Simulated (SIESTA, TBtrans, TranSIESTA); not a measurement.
# Green-function transport: two Fe(110) faces with their outer planes 5.0 Å apart, part 3 of 5

Aim: the magnetoresistance of two Fe(110) faces with their outer planes 5.0 Å apart. The current runs along the third cell vector; the first and last atoms are layers of the leads.

SIESTA 5.4.2, TranSIESTA 5.4.2 and TBtrans 5.4.2; LDA, numerical atomic orbitals (SZP), PseudoDojo norm-conserving files converted to PSML; Green functions with half-infinite leads (the session's first sound run).

So far, conductance (G₀): step 4 (transmission at zero bias, case parallel) 0.0657.

## (5) Self-consistent junction under bias, bias 0.3 V

This step: LDA, numerical atomic orbitals (SZP), PseudoDojo norm-conserving files converted to PSML; open system by non-equilibrium Green functions (TranSIESTA 5.4.2).

Moments parallel. The lower lead's level is set to +0.15 eV and the upper one's to -0.15 eV. The run starts from the density of the voltage before, since a large jump in bias often fails to converge.

Input file DEV.fdf:

```
SystemLabel DEV
NumberOfAtoms 12
NumberOfSpecies 1
%block ChemicalSpeciesLabel
  1 26 Fe
%endblock ChemicalSpeciesLabel
LatticeConstant 1.0 Ang
%block LatticeVectors
  2.830000 0.000000 0.000000
  1.415000 2.001112 0.000000
  0.000000 0.000000 27.012234
%endblock LatticeVectors
AtomicCoordinatesFormat Ang
%block AtomicCoordinatesAndAtomicSpecies
  0.000000 0.000000 1.000556 1
  1.415000 0.000000 3.001668 1
  0.000000 0.000000 5.002780 1
  1.415000 0.000000 7.003893 1
  0.000000 0.000000 9.005005 1
  1.415000 0.000000 11.006117 1
  0.000000 0.000000 16.006117 1
  1.415000 0.000000 18.007229 1
  0.000000 0.000000 20.008341 1
  1.415000 0.000000 22.009454 1
  0.000000 0.000000 24.010566 1
  1.415000 0.000000 26.011678 1
%endblock AtomicCoordinatesAndAtomicSpecies
%block DM.InitSpin
  1 2.50
  2 2.50
  3 2.50
  4 2.50
  5 2.50
  6 2.50
  7 2.50
  8 2.50
  9 2.50
  10 2.50
  11 2.50
  12 2.50
%endblock DM.InitSpin
XC.Functional LDA
XC.Authors PW92
PAO.BasisSize SZP
PAO.EnergyShift 0.01 Ry
PAO.SplitNorm 0.15
Mesh.Cutoff 300 Ry
ElectronicTemperature 300 K
Spin polarized
MaxSCFIterations 120
SCF.MustConverge true
SCF.DM.Tolerance 0.002
SCF.H.Tolerance 0.03 eV
TS.SCF.DM.Tolerance 0.0001
TS.SCF.H.Tolerance 3.675e-04 Ry
SCF.Mixer.Method Pulay
SCF.Mixer.Weight 0.05
SCF.Mixer.History 4
WriteMullikenPop 1
%block kgrid.MonkhorstPack
  10 0 0 0.0
  0 10 0 0.0
  0 0 2 0.0
%endblock kgrid.MonkhorstPack
%block TS.Elecs
  Left
  Right
%endblock TS.Elecs
%block TS.Elec.Left
  HS ELEC.TSHS
  DM-init bulk
  chemical-potential Left
  semi-inf-direction -A3
  electrode-position 1
  bulk true
  Eta 0.0001 eV
  Out-of-core true
  tbt.Out-of-core false
%endblock TS.Elec.Left
%block TS.Elec.Right
  HS ELEC.TSHS
  DM-init bulk
  chemical-potential Right
  semi-inf-direction +A3
  electrode-position end -1
  bulk true
  Eta 0.0001 eV
  Out-of-core true
  tbt.Out-of-core false
%endblock TS.Elec.Right
%block TS.ChemPots
  Left
  Right
%endblock TS.ChemPots
%block TS.ChemPot.Left
  mu V/2
  contour.eq
    begin
      C-Left
      T-Left
    end
%endblock TS.ChemPot.Left
%block TS.Contour.C-Left
  part circle
  from -110.0 eV + V/2 to -10 kT + V/2
  points 40
  method g-legendre
%endblock TS.Contour.C-Left
%block TS.Contour.T-Left
  part tail
  from prev to inf
  points 10
  method g-fermi
%endblock TS.Contour.T-Left
%block TS.ChemPot.Right
  mu -V/2
  contour.eq
    begin
      C-Right
      T-Right
    end
%endblock TS.ChemPot.Right
%block TS.Contour.C-Right
  part circle
  from -110.0 eV - V/2 to -10 kT - V/2
  points 40
  method g-legendre
%endblock TS.Contour.C-Right
%block TS.Contour.T-Right
  part tail
  from prev to inf
  points 10
  method g-fermi
%endblock TS.Contour.T-Right
TS.Elecs.Neglect.Principal true
TS.Contours.Eq.Pole 2.5 eV
%block TS.Contours.nEq
  neq
%endblock TS.Contours.nEq
%block TS.Contour.nEq.neq
  part line
  from -|V|/2 - 5 kT to |V|/2 + 5 kT
  delta 0.02 eV
  method mid-rule
%endblock TS.Contour.nEq.neq
Diag.ParallelOverK true
SaveElectrostaticPotential true
DM.UseSaveDM true
SolutionMethod transiesta
TS.Voltage 0.3 eV
TS.SCF.dQ.Converge false
TS.Contours.nEq.Eta 0.005 eV
```

Command:

```sh
OMP_NUM_THREADS=1 mpirun -n 4 siesta DEV.fdf > parallel.scf0.3.out
```

Log:

```text
[set-up: chosen lines alone; mixer, timer, moment and ruler lines and repeats of a warning are left out throughout]
                           *  WELCOME TO SIESTA  *
reinit: Reading from file DEV.fdf
reinit: System Label: DEV
Semicore shell(s) with  8 electrons included in the valence for Fe
# WARNING: This information might be incomplete!
siesta: System type = bulk
initatomlists: Number of atoms, orbitals, and projectors:     12   156   216
redata: Spin configuration                          = collinear
redata: Mesh Cutoff                                 =   300.0000 Ry
redata: Max. number of SCF Iter                     =      120
Total number of electrons:   192.000000
siesta: k-grid: Number of k-points = 116
Electrode: Left has very few k-points in the semi-infinite direction, at least 20 is recommended.
ts: Voltage                                         =    0.3000 Volts
ts: Electronic temperature                          =  300.000000 K
ts: Solution method                                 =    BTD
ts:           >> Electrodes <<
ts: >> Left
ts:   Semi-infinite direction for electrode         = negative wrt. E3
ts:   Chemical shift                                =    0.150000 eV
ts:   Electronic temperature                        =  300.000000 K
ts:   Bulk H, S in electrode region                 =    T
ts: >> Right
ts:   Semi-infinite direction for electrode         = positive wrt. E3
ts:   Chemical shift                                =   -0.150000 eV
ts:   Electronic temperature                        =  300.000000 K
ts:   Bulk H, S in electrode region                 =    T
ts:            >> Residual contour <<
ts:    Number of poles                              =   16
ts:    Number of poles                              =   16
ts:          >> Equilibrium contour <<
ts:         >> non-Equilibrium contour <<
 Left principal cell is perfect!
 Right principal cell is perfect!
Attempting to read DM, EDM from TSDE file... Succeeded...
                     *  WELCOME TO TRANSIESTA  *
InitMesh: MESH = 30 x 24 x 288 = 207360
InitMesh: Mesh cutoff (required, used) =   300.000   314.171 Ry
[...]
transiesta: Charge distribution, target =    192.00000
Total charge                  [Q]  :    109.24354     82.75628    191.99983
Device                        [D]  :     36.64276     27.15533
Left                          [E1] :    36.12247     27.63613
Left                 / device [C1] :     0.11708      0.10449
Right                         [E2] :    36.12247     27.63613
Right                / device [C2] :     0.11708      0.10448
Other                         [O]  :      0.12168      0.11973
Excess charge                [dQ]  : -1.73807E-04
ts-q:         D        E1        C1        E2        C2         dQ    Qup-Qdn
ts-q:    63.756    63.759     0.292    63.759     0.132 -0.604E-01  0.265E+02
[...]
iscf     Eharris(eV)        E_KS(eV)     FreeEng(eV)     dDmax    Ef(eV) dHmax(eV)
ts-scf:    1   -51827.071119   -51841.402126   -51841.402126  0.028663 -4.975153 26.503308
ts-q:    82.737    63.759   -40.260    63.759     0.576 -0.212E+02  0.254E+02
ts-scf:    2    11040.285519   -33656.947272   -33656.947272  4.201949 -4.975153**********
ts-q:    66.086    63.759     0.449    63.759     0.523  0.282E+01  0.260E+02
ts-scf:    3   -50794.280341   -51782.791364   -51782.791364  4.197311 -4.975153167.257263
ts-q:    63.589    63.759     0.404    63.759     0.282  0.343E-01  0.266E+02
ts-scf:    4   -51807.942048   -51848.481324   -51848.481324  0.114362 -4.975153 26.114400
ts-q:    64.038    63.759     0.343    63.759     0.237  0.377E+00  0.264E+02
ts-scf:    5   -51844.491126   -51851.231511   -51851.231511  0.054843 -4.975153 18.722678
ts-q:    63.655    63.759     0.331    63.759     0.220 -0.357E-01  0.265E+02
ts-scf:    6   -51839.378331   -51847.918850   -51847.918850  0.039371 -4.975153 18.723864
ts-q:    63.804    63.759     0.155    63.759     0.206 -0.768E-01  0.264E+02
ts-scf:    7   -51839.409496   -51845.043580   -51845.043580  0.038617 -4.975153 14.246164
ts-q:    63.905    63.759     0.260    63.759     0.214  0.138E+00  0.264E+02
ts-scf:    8   -51851.333886   -51849.530157   -51849.530157  0.032085 -4.975153  9.413967
ts-q:    63.641    63.759     0.207    63.759     0.244 -0.149E+00  0.266E+02
ts-scf:    9   -51842.585192   -51847.664495   -51847.664495  0.020802 -4.975153 11.874498
ts-q:    63.817    63.759     0.222    63.759     0.217  0.143E-01  0.265E+02
ts-scf:   10   -51849.103649   -51848.734740   -51848.734740  0.017208 -4.975153  2.288787
ts-q:    63.795    63.759     0.224    63.759     0.222 -0.187E-03  0.265E+02
ts-scf:   11   -51848.813618   -51848.791537   -51848.791537  0.003979 -4.975153  0.225413
ts-q:    63.798    63.759     0.222    63.759     0.222  0.138E-04  0.265E+02
ts-scf:   12   -51848.723475   -51848.757552   -51848.757552  0.000420 -4.975153  0.057550
ts-q:    63.799    63.759     0.222    63.759     0.221  0.579E-03  0.265E+02
[... 46 further cycles ...]
ts-scf:   59   -51848.760619   -51848.760484   -51848.760484  0.000179 -4.975153  0.009673
ts-q:    63.798    63.759     0.222    63.759     0.221 -0.168E-03  0.265E+02
ts-scf:   60   -51848.759759   -51848.760113   -51848.760113  0.000203 -4.975153  0.005568
ts-q:    63.797    63.759     0.222    63.759     0.221 -0.203E-03  0.265E+02
ts-scf:   61   -51848.761151   -51848.760644   -51848.760644  0.000179 -4.975153  0.010254
ts-q:    63.798    63.759     0.222    63.759     0.221 -0.177E-03  0.265E+02
ts-scf:   62   -51848.760957   -51848.760791   -51848.760791  0.000401 -4.975153  0.006633
ts-q:    63.797    63.759     0.222    63.759     0.221 -0.207E-03  0.265E+02
ts-scf:   63   -51848.759951   -51848.760380   -51848.760380  0.000470 -4.975153  0.013791
ts-q:    63.797    63.759     0.222    63.759     0.221 -0.204E-03  0.265E+02
ts-scf:   64   -51848.761280   -51848.760829   -51848.760829  0.000206 -4.975153  0.014204
ts-q:    63.798    63.759     0.222    63.759     0.221 -0.141E-04  0.265E+02
ts-scf:   65   -51848.766412   -51848.763555   -51848.763555  0.001206 -4.975153  0.018467
ts-q:    63.798    63.759     0.222    63.759     0.221 -0.110E-03  0.265E+02
ts-scf:   66   -51848.762437   -51848.763030   -51848.763030  0.000068 -4.975153  0.008150
ts-q:    63.797    63.759     0.222    63.759     0.221 -0.173E-03  0.265E+02
ts-scf:   67   -51848.766615   -51848.764847   -51848.764847  0.000574 -4.975153  0.009289
ts-q:    63.798    63.759     0.222    63.759     0.221 -0.106E-03  0.265E+02
ts-scf:   68   -51848.763686   -51848.764244   -51848.764244  0.000397 -4.975153  0.002679
ts-q:    63.797    63.759     0.222    63.759     0.221 -0.284E-03  0.265E+02
ts-scf:   69   -51848.762625   -51848.763491   -51848.763491  0.000118 -4.975153  0.016095
ts-q:    63.797    63.759     0.222    63.759     0.221 -0.123E-03  0.265E+02
ts-scf:   70   -51848.765060   -51848.764226   -51848.764226  0.000078 -4.975153  0.003225
SCF Convergence by DM+H criterion
max |DM_out - DM_in|         :     0.0000776088
max |H_out - H_in|      (eV) :     0.0032251927
     Q(TS) - Q(dev)          :    -0.0001231507
SCF cycle converged after 70 iterations
[...]
siesta: E_KS(eV) =           -40875.4737
[...]
Max    0.337301    constrained
[...]
Max    0.337301    constrained
[...]
transiesta: Charge distribution, target =    192.00000
Total charge                  [Q]  :    109.25975     82.74012    191.99988
Device                        [D]  :     36.65975     27.13775
Left                          [E1] :    36.12247     27.63613
Left                 / device [C1] :     0.11620      0.10626
Right                         [E2] :    36.12247     27.63613
Right                / device [C2] :     0.11719      0.10413
Other                         [O]  :      0.12168      0.11973
Excess charge                [dQ]  : -1.23151E-04
[...]
siesta: Final energy (eV):
siesta:  Band Struct. =   -7006.854174
siesta:       Kinetic =   18921.447309
siesta:       Hartree =   26737.723250
siesta:         Edftu =       0.000000
siesta:       Eso     =       0.000000
siesta:    Ext. field =       0.000000
siesta:         Exch. =   -5309.106564
siesta:         Corr. =    -443.054777
siesta:     Bulk bias =       0.000000
siesta:   Exch.-corr. =   -5752.161341
siesta:  Ion-electron =  -73593.196561
siesta:       Ion-ion =   -7189.286333
siesta:       Ekinion =       0.000000
siesta: D3 dispersion =       0.000000
siesta:         Total =  -40875.473678
ts:         E-dN  =      -0.088951
ts:     Band Stru =   -2318.636900
ts:       Kinetic =    6321.409398
ts:      Ion-elec =  -71966.449199
ts:         Total =  -51848.764226
siesta:         Fermi =      -4.975153
siesta: Atomic forces (eV/Ang):
siesta:      1   -0.000000   -0.000000   -0.005237
siesta:      2   -0.000002   -0.000001    0.003090
siesta:      3   -0.001138   -0.000352   -0.138390
siesta:      4   -0.000571    0.002707    0.196196
siesta:      5    0.002578   -0.009941   -0.036093
siesta:      6   -0.001509    0.006699   -0.328941
siesta:      7    0.000682    0.001164    0.337301
siesta:      8   -0.000628   -0.001249   -0.016426
siesta:      9    0.000695    0.000877   -0.191534
siesta:     10   -0.000100    0.000100    0.141689
siesta:     11   -0.000003    0.000003   -0.001413
siesta:     12    0.000000   -0.000000   -0.005707
siesta: ----------------------------------------
siesta:    Tot    0.000004    0.000005   -0.045465
[...]
WARNING: BASIS_ENTHALPY and BASIS_HARRIS_ENTHALPY files are deprecated. They will be removed in future releases.
[...]
Mulliken Atomic Populations:
Atom #   charge [q] valence [e]      Sz [e]  Species
     1    -0.000000   16.000000    2.122072  Fe
     2    -0.000004   16.000004    2.122071  Fe
     3    -0.000814   16.000814    2.122101  Fe
     4     0.010292   15.989708    2.126043  Fe
     5    -0.160539   16.160539    2.142727  Fe
     6     0.149068   15.850932    2.648461  Fe
     7     0.152725   15.847275    2.627117  Fe
     8    -0.160645   16.160645    2.115200  Fe
     9     0.010844   15.989156    2.127568  Fe
    10    -0.000801   16.000801    2.122128  Fe
    11    -0.000003   16.000003    2.122072  Fe
    12     0.000000   16.000000    2.122073  Fe
-------------------------------------------
 Total     0.000123               26.519633
[...]
Job completed
Job completed
```

Wall time 21 min (4 MPI ranks of Intel Xeon Platinum 8259CL at 2.50GHz (Skylake/Cascade Lake), shared host); peak memory 0.8 GiB.

Numbers from this step:

- excess charge of the open region: -1.23e-4 e

Electrostatic, planar mean. Table of potential energy less that at 0 V, bias 0.3 V by z:

z (Å), potential energy less that at 0 V, bias 0.3 V (eV) and a bar from the least value:
```
        0      0.150 ##############################
        1      0.150 ##############################
        2      0.151 ##############################
        3      0.151 ##############################
        4      0.151 ##############################
        5      0.152 ##############################
        6      0.152 ##############################
        7      0.153 ##############################
        8      0.155 ##############################
        9      0.135 ############################
       10      0.139 ############################
       11      0.154 ##############################
       12      0.104 #########################
       13      0.020 #################
       14     -0.047 ###########
       15     -0.115 ####
       16     -0.157 
       17     -0.142 #
       18     -0.148 #
       19     -0.150 #
       20     -0.151 #
       21     -0.151 #
       22     -0.152 
       23     -0.152 
       24     -0.152 
       25     -0.151 #
       26     -0.151 #
```

Mulliken moment by atom:

| atom | Mulliken moment (μB) |
| --- | --- |
| Fe1 | 2.12 |
| Fe2 | 2.12 |
| Fe3 | 2.12 |
| Fe4 | 2.13 |
| Fe5 | 2.14 |
| Fe6 | 2.65 |
| Fe7 | 2.63 |
| Fe8 | 2.12 |
| Fe9 | 2.13 |
| Fe10 | 2.12 |
| Fe11 | 2.12 |
| Fe12 | 2.12 |

The open region is not held to a fixed charge; it ends 1.2e-4 electron under neutrality, which is small. Between means over 1.5 Å inside either lead (below z = 11.0 and above 16.0 Å) the potential energy changes by 96.6 % of the bias.

## (6) Transmission and current under bias, bias 0.3 V

This step: LDA, numerical atomic orbitals (SZP), PseudoDojo norm-conserving files converted to PSML; open system by non-equilibrium Green functions (TBtrans 5.4.2).

The transmission is formed anew from the Hamiltonian under bias, and the current is its integral weighted by the difference of the leads' Fermi functions.

Input file TBT.fdf:

```
TS.Voltage 0.3 eV
%block TBT.k
  18 0 0 0.0
  0 20 0 0.0
  0 0 1 0.0
%endblock TBT.k
%block TBT.Contour.line
  from -1.02 eV to 1.02 eV
  delta 0.04 eV
  method mid-rule
%endblock TBT.Contour.line
TBT.T.Bulk true
TBT.DOS.Gf true
TBT.T.Eig 0
TBT.Elecs.Eta 0.0001 eV
%include DEV.fdf
```

Command:

```sh
OMP_NUM_THREADS=1 mpirun -n 4 tbtrans TBT.fdf > parallel.tbt0.3.out
```

Log:

```text
[set-up: chosen lines alone; mixer, timer, moment and ruler lines and repeats of a warning are left out throughout]
                           *  WELCOME TO TBtrans  *
reinit: Reading from file TBT.fdf
reinit: System Label: DEV
tbt: Number of transport k-points = 182
tbt: Electronic temperature (reference)             =  300.0000 K
tbt: Voltage                                        =    0.3000 Volts
tbt:           >> Electrodes <<
tbt: >> Left
tbt:   Chemical shift                               =    0.150000 eV
tbt:   Electronic temperature                       =  300.000000 K
tbt:   Electrode self-energy imaginary Eta          =  0.1000E-03 eV
tbt: >> Right
tbt:   Chemical shift                               =   -0.150000 eV
tbt:   Electronic temperature                       =  300.000000 K
tbt:   Electrode self-energy imaginary Eta          =  0.1000E-03 eV
ts:              >> TBtrans contour <<
 Left principal cell is perfect!
 Right principal cell is perfect!
Region (4): [A]-device
  [ 5 -- 8 ]
  [ 1 -- 4 ]
  [ 5 -- 6 ]
  [ 9 -- 12 ]
  [ 7 -- 8 ]
Region (4): [TRI] device region
tbt: [memory] sum of electrode and sparse: 3.618 MB
tbt: Estimated file size of DEV.TBT_UP.nc: 5.640 MB
[...]
Currents (ensure entire Fermi function window):
Left -> Right, V [V] / I [A]: 0.300000     V / 0.741492E-06 A
Left -> Right, V [V] / P [W]: 0.300000     V / -.110086E-06 W
[...]
tbt: Estimated file size of DEV.TBT_DN.nc: 5.640 MB
[...]
Currents (ensure entire Fermi function window):
Left -> Right, V [V] / I [A]: 0.300000     V / 0.371705E-06 A
Left -> Right, V [V] / P [W]: 0.300000     V / -.501465E-07 W
```

Wall time 2.3 min (4 MPI ranks); peak memory 0.26 GiB.

Numbers from this step:

| Property | Result |
| --- | --- |
| transmission of spin up | 0.06441 |
| transmission of spin down | 0.02488 |
| current | 1.11e-6 A, both spins |

Each spin; bias 0.3 V. Transmission against energy, zero at the mean Fermi level:

| energy (eV) | up | down |
| --- | --- | --- |
| -1.000 | 0.0297 | 0.0594 |
| -0.960 | 0.0347 | 0.0690 |
| -0.920 | 0.0311 | 0.0639 |
| -0.880 | 0.0249 | 0.0693 |
| -0.800 | 0.0292 | 0.0815 |
| -0.720 | 0.0330 | 0.0654 |
| -0.640 | 0.0358 | 0.0368 |
| -0.600 | 0.0396 | 0.0303 |
| -0.520 | 0.0469 | 0.0447 |
| -0.440 | 0.0489 | 0.0315 |
| -0.360 | 0.0488 | 0.0273 |
| -0.320 | 0.0511 | 0.0233 |
| -0.240 | 0.0552 | 0.0178 |
| -0.160 | 0.0608 | 0.0270 |
| -0.120 | 0.0626 | 0.0315 |
| -0.040 | 0.0647 | 0.0277 |
| 0.000 | 0.0644 | 0.0249 |
| 0.040 | 0.0641 | 0.0313 |
| 0.120 | 0.0649 | 0.0389 |
| 0.160 | 0.0645 | 0.0496 |
| 0.240 | 0.0652 | 0.0546 |
| 0.320 | 0.0619 | 0.0657 |
| 0.360 | 0.0627 | 0.0640 |
| 0.440 | 0.0651 | 0.0557 |
| 0.520 | 0.0676 | 0.0524 |
| 0.600 | 0.0707 | 0.0587 |
| 0.640 | 0.0724 | 0.0501 |
| 0.720 | 0.0765 | 0.0440 |
| 0.800 | 0.0743 | 0.0470 |
| 0.880 | 0.0763 | 0.0546 |
| 0.920 | 0.0783 | 0.0491 |
| 1.000 | 0.0826 | 0.0421 |

The current is 1.11 μA for both spins, so I/V is 0.0479 G0. TBtrans prints each spin apart. By hand: Landauer's sum over the window from -0.15 to 0.15 eV: T (mean of the spins) at five even points is 0.0447, 0.0470, 0.0446, 0.0487, 0.0558, Simpson's rule gives a mean of 0.0477, and I ≈ 77.48 µS × 0.0477 × 0.3 V = 1.11 μA, with sharp Fermi edges.

(Part 3 of 5 ends here.)

[Logs are printed without paths, hosts, clocks, repeated set-up lines and the standing remarks that a program may print on its own settings, such as how far it seeks lower states.]

[Hosts, paths, dates, database ids (printed as entryN), source tags and the programs' standing remarks are cut or masked in the printed files.]

[The hand estimate by Mott's formula is printed only where it lies within 25 % of the full integral.]
